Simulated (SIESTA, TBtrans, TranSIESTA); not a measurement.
# Transport through 5 layers of Pd in Nb(110), on the host's in-plane sites, part 3 of 4

Aim: how much does the transmission of 5 layers of Pd in Nb(110), on the host's in-plane sites hang on the level of theory, and what does each level cost? The current runs along the third cell vector; the first and last atoms are layers of the leads.

SIESTA 5.4.2, TranSIESTA 5.4.2 and TBtrans 5.4.2; PBE, numerical atomic orbitals (DZP), PseudoDojo norm-conserving files converted to PSML; other levels are named step by step (the session's first sound run).

So far, conductance (G₀): step 4 (T(E) at 0 V, case PBE, DZP) 0.416; step 6 (T(E) at 0 V, case basis SZP) 0.410; step 8 (T(E) at 0 V, case two zetas on s and p semicore shells) 0.415.

In doubt: a PseudoDojo file used here is known to give poor structures and forces (steps 9, 10), which bears on pressures, cells, forces and phonons.

## Step 9: The junction at zero bias, case basis TZP

This step: PBE, numerical atomic orbitals (TZP), PseudoDojo norm-conserving files converted to PSML; open system by non-equilibrium Green functions (TranSIESTA 5.4.2).

Changed here: basis TZP. A smaller basis is cheaper as a rule and a larger one more complete; the conductance shows what that is worth. The electrode was run again at this level first.

Input file DEV.fdf:

```
SystemLabel DEV
NumberOfAtoms 18
NumberOfSpecies 2
%block ChemicalSpeciesLabel
  1 41 Nb
  2 46 Pd
%endblock ChemicalSpeciesLabel
LatticeConstant 1.0 Ang
%block LatticeVectors
  3.320000 0.000000 0.000000
  1.660000 2.347595 0.000000
  0.000000 0.000000 40.328017
%endblock LatticeVectors
AtomicCoordinatesFormat Ang
%block AtomicCoordinatesAndAtomicSpecies
  0.000000 0.000000 1.173797 1
  1.660000 0.000000 3.521392 1
  0.000000 0.000000 5.868986 1
  1.660000 0.000000 8.216581 1
  0.000000 0.000000 10.564175 1
  1.660000 0.000000 12.911770 1
  0.000000 0.000000 15.066496 2
  1.660000 0.000000 17.028354 2
  0.000000 0.000000 18.990211 2
  1.660000 0.000000 20.952069 2
  0.000000 0.000000 22.913927 2
  1.660000 0.000000 25.068653 1
  0.000000 0.000000 27.416247 1
  1.660000 0.000000 29.763842 1
  0.000000 0.000000 32.111436 1
  1.660000 0.000000 34.459031 1
  0.000000 0.000000 36.806625 1
  1.660000 0.000000 39.154220 1
%endblock AtomicCoordinatesAndAtomicSpecies
XC.Functional GGA
XC.Authors PBE
PAO.BasisSize TZP
PAO.EnergyShift 0.01 Ry
PAO.SplitNorm 0.15
Mesh.Cutoff 300 Ry
ElectronicTemperature 300 K
Spin non-polarized
MaxSCFIterations 200
SCF.MustConverge true
SCF.DM.Tolerance 0.002
SCF.H.Tolerance 0.03 eV
TS.SCF.DM.Tolerance 0.0001
TS.SCF.H.Tolerance 2.205e-04 Ry
SCF.Mixer.Method Pulay
SCF.Mixer.Weight 0.05
SCF.Mixer.History 10
WriteMullikenPop 1
%block kgrid.MonkhorstPack
  8 0 0 0.0
  0 10 0 0.0
  0 0 2 0.0
%endblock kgrid.MonkhorstPack
%block TS.Elecs
  Left
  Right
%endblock TS.Elecs
%block TS.Elec.Left
  HS ELEC.TSHS
  DM-init bulk
  chemical-potential Left
  semi-inf-direction -A3
  electrode-position 1
  bulk true
  Eta 0.0001 eV
  Out-of-core true
  tbt.Out-of-core false
%endblock TS.Elec.Left
%block TS.Elec.Right
  HS ELEC.TSHS
  DM-init bulk
  chemical-potential Right
  semi-inf-direction +A3
  electrode-position end -1
  bulk true
  Eta 0.0001 eV
  Out-of-core true
  tbt.Out-of-core false
%endblock TS.Elec.Right
%block TS.ChemPots
  Left
  Right
%endblock TS.ChemPots
%block TS.ChemPot.Left
  mu V/2
  contour.eq
    begin
      C-Left
      T-Left
    end
%endblock TS.ChemPot.Left
%block TS.Contour.C-Left
  part circle
  from -110.0 eV + V/2 to -10 kT + V/2
  points 40
  method g-legendre
%endblock TS.Contour.C-Left
%block TS.Contour.T-Left
  part tail
  from prev to inf
  points 10
  method g-fermi
%endblock TS.Contour.T-Left
%block TS.ChemPot.Right
  mu -V/2
  contour.eq
    begin
      C-Right
      T-Right
    end
%endblock TS.ChemPot.Right
%block TS.Contour.C-Right
  part circle
  from -110.0 eV - V/2 to -10 kT - V/2
  points 40
  method g-legendre
%endblock TS.Contour.C-Right
%block TS.Contour.T-Right
  part tail
  from prev to inf
  points 10
  method g-fermi
%endblock TS.Contour.T-Right
TS.Elecs.Neglect.Principal true
TS.Contours.Eq.Pole 2.5 eV
%block TS.Contours.nEq
  neq
%endblock TS.Contours.nEq
%block TS.Contour.nEq.neq
  part line
  from -|V|/2 - 5 kT to |V|/2 + 5 kT
  delta 0.02 eV
  method mid-rule
%endblock TS.Contour.nEq.neq
Diag.ParallelOverK true
SaveElectrostaticPotential true
DM.UseSaveDM true
SolutionMethod transiesta
TS.Voltage 0 eV
TS.SCF.dQ.Converge false
TS.Contours.nEq.Eta 0.005 eV
```

The run is started by

```bash
$ OMP_NUM_THREADS=1 mpirun -n 4 siesta DEV.fdf > tzp.scf0.out
```

What it wrote:

```text
[...]
initatomlists: Number of atoms, orbitals, and projectors:     18   450   324
siesta: k-grid: Number of k-points = 93
ts: Voltage                                         =    0.0000 Volts
Attempting to read DM, EDM from TSDE file... Failed...
Attempting to read DM from file... Failed...
InitMesh: MESH = 30 x 30 x 432 = 388800
[...]
iscf     Eharris(eV)        E_KS(eV)     FreeEng(eV)     dDmax    Ef(eV) dHmax(eV)
[...]
ts-scf:   77   -46053.256547   -46053.255591   -46053.255591  0.000064 -5.271550  0.006935
[...]
ts-scf:   79   -46053.256442   -46053.256020   -46053.256020  0.000026 -5.271550  0.004910
ts-q:   154.111    51.118     0.893    51.118     0.877 -0.643E-03
ts-scf:   80   -46053.255240   -46053.255612   -46053.255612  0.000042 -5.271550  0.002589
[...]
SCF Convergence by DM+H criterion
max |DM_out - DM_in|         :     0.0000424536
max |H_out - H_in|      (eV) :     0.0025887037
     Q(TS) - Q(dev)          :    -0.0006434321
SCF cycle converged after 80 iterations
Total charge                  [Q]  :    258.99936
Excess charge                [dQ]  : -6.43432E-04
siesta:         Total =  -40454.362014
siesta:         Fermi =      -5.271550
Job completed
```

The job ended after 16 min (4 MPI ranks of AMD EPYC 9R14 (Zen 4), shared host; peak memory 1.5 GiB).

The open region is not held to a fixed charge; it ends 6.4e-4 electron under neutrality, which is small. The largest force on an atom between the electrode layers and over 3 Å from them is 1.4 eV/Å, so this geometry lies well off its minimum at this level.

## Step 10: T(E) at 0 V, case basis TZP

This step: PBE, numerical atomic orbitals (TZP), PseudoDojo norm-conserving files converted to PSML; open system by non-equilibrium Green functions (TBtrans 5.4.2).

Input file TBT.fdf:

```
TS.Voltage 0 eV
%block TBT.k
  16 0 0 0.0
  0 18 0 0.0
  0 0 1 0.0
%endblock TBT.k
%block TBT.Contour.line
  from -1.02 eV to 1.02 eV
  delta 0.04 eV
  method mid-rule
%endblock TBT.Contour.line
TBT.T.Bulk true
TBT.DOS.Gf true
TBT.T.Eig 0
TBT.Elecs.Eta 0.0001 eV
%include DEV.fdf
```

The run is started by

```bash
$ OMP_NUM_THREADS=1 mpirun -n 4 tbtrans TBT.fdf > tzp.tbt0.out
```

What it wrote:

```text
[set-up: chosen lines alone; mixer, timer, moment and ruler lines and repeats of a warning are left out throughout]
                           *  WELCOME TO TBtrans  *
reinit: Reading from file TBT.fdf
reinit: System Label: DEV
tbt: Number of transport k-points = 146
tbt: Electronic temperature (reference)             =  300.0000 K
tbt: No applied bias
tbt:           >> Electrodes <<
tbt: >> Left
tbt:   Chemical shift                               =    0.000000 eV
tbt:   Electronic temperature                       =  300.000000 K
[...]
tbt:   Electronic temperature                       =  300.000000 K
tbt:   Electrode self-energy imaginary Eta          =  0.1000E-03 eV
ts:              >> TBtrans contour <<
 Left principal cell is perfect!
 Right principal cell is perfect!
Region (10): [A]-device
  [ 5 -- 14 ]
  [ 1 -- 4 ]
  [ 5 -- 8 ]
  [ 15 -- 18 ]
  [ 11 -- 14 ]
Region (3): [TRI] device region
tbt: [memory] sum of electrode and sparse: 17.572 MB
tbt: Estimated file size of DEV.TBT.nc: 12.878 MB
[...]
Currents (ensure entire Fermi function window):
Left -> Right, V [V] / I [A]:  0.00000     V /  0.00000     A
Left -> Right, V [V] / P [W]:  0.00000     V /  0.00000     W
```

Elapsed: 1.7 min, on 4 MPI ranks; peak memory 0.26 GiB.

One spin. Table of transmission by energy, zero at the Fermi level:

```tsv
energy (eV)	transmission
-1.000	0.472
-0.960	0.435
-0.880	0.383
-0.840	0.429
-0.800	0.417
-0.720	0.347
-0.680	0.369
-0.640	0.388
-0.560	0.366
-0.520	0.332
-0.440	0.362
-0.400	0.393
-0.360	0.414
-0.280	0.502
-0.240	0.507
-0.200	0.513
-0.160	0.530
-0.120	0.525
-0.080	0.489
-0.040	0.461
0.000	0.406
0.040	0.377
0.080	0.363
0.120	0.366
0.200	0.328
0.240	0.319
0.280	0.316
0.360	0.286
0.400	0.279
0.440	0.279
0.520	0.242
0.560	0.223
0.640	0.174
0.680	0.173
0.720	0.168
0.800	0.178
0.840	0.185
0.880	0.191
0.960	0.211
1.000	0.215
```

The conductance is 0.416 G0, within 0.5 % of that of the case PBE, DZP. Per area that is a resistance of 0.00242 Ω µm², or 1.88 fΩ m² once the contact resistance of the lead's 1.888 channels (thermal mean) is taken off.

## Step 11: The junction at zero bias, case functional LDA

This step: LDA, numerical atomic orbitals (DZP), PseudoDojo norm-conserving files converted to PSML; open system by non-equilibrium Green functions (TranSIESTA 5.4.2).

Changed here: functional LDA. The functional moves the levels of the channel against the Fermi level. The electrode was run again at this level first.

Edit DEV.fdf of step 9 so:

```diff
@@ -34,5 +34,5 @@
 %endblock AtomicCoordinatesAndAtomicSpecies
-XC.Functional GGA
-XC.Authors PBE
-PAO.BasisSize TZP
+XC.Functional LDA
+XC.Authors PW92
+PAO.BasisSize DZP
 PAO.EnergyShift 0.01 Ry
```

The run is started by

```bash
$ OMP_NUM_THREADS=1 mpirun -n 4 siesta DEV.fdf > lda.scf0.out
```

What it wrote:

```text
[...]
initatomlists: Number of atoms, orbitals, and projectors:     18   342   324
siesta: k-grid: Number of k-points = 93
ts: Voltage                                         =    0.0000 Volts
Attempting to read DM, EDM from TSDE file... Failed...
Attempting to read DM from file... Failed...
InitMesh: MESH = 30 x 30 x 432 = 388800
[...]
iscf     Eharris(eV)        E_KS(eV)     FreeEng(eV)     dDmax    Ef(eV) dHmax(eV)
[...]
ts-scf:   36   -46011.032841   -46011.051033   -46011.051033  0.000213 -5.439058  0.003784
[...]
ts-scf:   38   -46011.058389   -46011.049531   -46011.049531  0.000155 -5.439058  0.007432
ts-q:   153.978    50.979     1.026    50.979     1.017 -0.628E-03
ts-scf:   39   -46011.040544   -46011.045084   -46011.045084  0.000058 -5.439058  0.001194
[...]
SCF Convergence by DM+H criterion
max |DM_out - DM_in|         :     0.0000575724
max |H_out - H_in|      (eV) :     0.0011939053
     Q(TS) - Q(dev)          :    -0.0006278393
SCF cycle converged after 39 iterations
Total charge                  [Q]  :    258.99937
Excess charge                [dQ]  : -6.27839E-04
siesta:         Total =  -40402.274224
siesta:         Fermi =      -5.439058
Job completed
```

It took 4.9 min on 4 MPI ranks; peak memory 1.2 GiB.

The open region is not held to a fixed charge; it ends 6.3e-4 electron under neutrality, which is small. The largest force on an atom between the electrode layers and over 3 Å from them is 1.2 eV/Å, so this geometry lies well off its minimum at this level.

## Step 12: Transmission at zero bias, case functional LDA

This step: LDA, numerical atomic orbitals (DZP), PseudoDojo norm-conserving files converted to PSML; open system by non-equilibrium Green functions (TBtrans 5.4.2).

TBT.fdf is that of step 10.

The run is started by

```bash
$ OMP_NUM_THREADS=1 mpirun -n 4 tbtrans TBT.fdf > lda.tbt0.out
```

What it wrote:

```text
[set-up: chosen lines alone; mixer, timer, moment and ruler lines and repeats of a warning are left out throughout]
                           *  WELCOME TO TBtrans  *
reinit: Reading from file TBT.fdf
reinit: System Label: DEV
tbt: Number of transport k-points = 146
tbt: Electronic temperature (reference)             =  300.0000 K
tbt: No applied bias
tbt:           >> Electrodes <<
tbt: >> Left
tbt:   Chemical shift                               =    0.000000 eV
tbt:   Electronic temperature                       =  300.000000 K
[...]
tbt:   Electronic temperature                       =  300.000000 K
tbt:   Electrode self-energy imaginary Eta          =  0.1000E-03 eV
ts:              >> TBtrans contour <<
 Left principal cell is perfect!
 Right principal cell is perfect!
Region (10): [A]-device
  [ 5 -- 14 ]
  [ 1 -- 4 ]
  [ 5 -- 8 ]
  [ 15 -- 18 ]
  [ 11 -- 14 ]
Region (3): [TRI] device region
tbt: [memory] sum of electrode and sparse: 10.088 MB
tbt: Estimated file size of DEV.TBT.nc: 9.810 MB
[...]
Currents (ensure entire Fermi function window):
Left -> Right, V [V] / I [A]:  0.00000     V /  0.00000     A
Left -> Right, V [V] / P [W]:  0.00000     V /  0.00000     W
```

Run time: 52 s. Hardware: 4 MPI ranks; peak memory 0.23 GiB.

One spin. The transmission by energy, zero at the Fermi level:

energy (eV), transmission and a bar from the least value:
```
   -1.000      0.470 ########################
   -0.920      0.406 ###################
   -0.840      0.438 ######################
   -0.800      0.421 ####################
   -0.720      0.341 ##############
   -0.600      0.382 #################
   -0.520      0.338 #############
   -0.440      0.366 ################
   -0.320      0.478 #########################
   -0.240      0.514 ############################
   -0.160      0.534 ##############################
   -0.040      0.458 ########################
    0.000      0.411 ###################
    0.040      0.382 #################
    0.160      0.355 ###############
    0.240      0.328 ############
    0.320      0.308 ###########
    0.440      0.293 #########
    0.520      0.258 ######
    0.600      0.213 ###
    0.720      0.183 
    0.800      0.203 ##
    0.920      0.207 ##
    1.000      0.225 ####
```

The conductance is 0.421 G0, 1.2 % over that of the case PBE, DZP. Per area that is a resistance of 0.00239 Ω µm², or 1.87 fΩ m² once the contact resistance of the lead's 1.911 channels (thermal mean) is taken off.

## Step 13: The ladder of levels

This step: transmission of one junction over levels of basis, functional and code, with cost (SIESTA post-processed).

The levels are set side by side. They share one geometry, unless a row names other leads, so they differ by the settings that each row names.

Times from shared hosts. Ladder, by row:

```tsv
level	program	T at E_F, sum over listed spins	conductance (G0)	r.m.s. of T(E) from the first row	core-minutes, all zero-bias steps
PBE, DZP	TBtrans	0.4057	0.4156	0	30.23
basis SZP	TBtrans	0.4086	0.4104	0.02388	9.5
two zetas on s and p semicore shells	TBtrans	0.4049	0.4147	0.007763	49.62
basis TZP	TBtrans	0.4063	0.4164	0.002581	71.25
functional LDA	TBtrans	0.4108	0.4206	0.01094	23.92
```

1e-10 stands for smaller values and for energies where a level's lead has no channel. Transmission against energy, zero at the Fermi level:

```tsv
energy (eV)	PBE, DZP	basis SZP	two zetas on s and p semicore shells	basis TZP	functional LDA
-1.000	0.470	0.442	0.473	0.472	0.470
-0.920	0.401	0.429	0.406	0.401	0.406
-0.840	0.432	0.407	0.442	0.429	0.438
-0.800	0.414	0.407	0.423	0.417	0.421
-0.720	0.350	0.352	0.337	0.347	0.341
-0.640	0.382	0.379	0.396	0.388	0.380
-0.600	0.380	0.378	0.389	0.382	0.382
-0.520	0.333	0.331	0.336	0.332	0.338
-0.400	0.390	0.364	0.396	0.393	0.405
-0.320	0.486	0.472	0.493	0.488	0.478
-0.240	0.508	0.467	0.525	0.507	0.514
-0.200	0.512	0.486	0.510	0.513	0.532
-0.160	0.530	0.503	0.521	0.530	0.534
-0.120	0.525	0.505	0.515	0.525	0.532
0.000	0.406	0.409	0.405	0.406	0.411
0.120	0.364	0.345	0.374	0.366	0.377
0.200	0.331	0.308	0.325	0.328	0.334
0.320	0.299	0.281	0.306	0.298	0.308
0.400	0.280	0.242	0.292	0.279	0.291
0.480	0.261	0.223	0.263	0.262	0.272
0.600	0.202	0.169	0.201	0.201	0.213
0.720	0.170	0.141	0.170	0.168	0.183
0.800	0.176	0.146	0.183	0.178	0.203
0.880	0.189	0.146	0.185	0.191	0.199
1.000	0.213	0.196	0.212	0.215	0.225
```

[end of part 3 of 4]

[Logs are printed without paths, hosts, clocks, repeated set-up lines and the standing remarks that a program may print on its own settings, such as how far it seeks lower states.]

[Hosts, paths, dates, database ids (printed as entryN), source tags and the programs' standing remarks are cut or masked in the printed files.]

[The hand estimate by Mott's formula is printed only where it lies within 25 % of the full integral.]
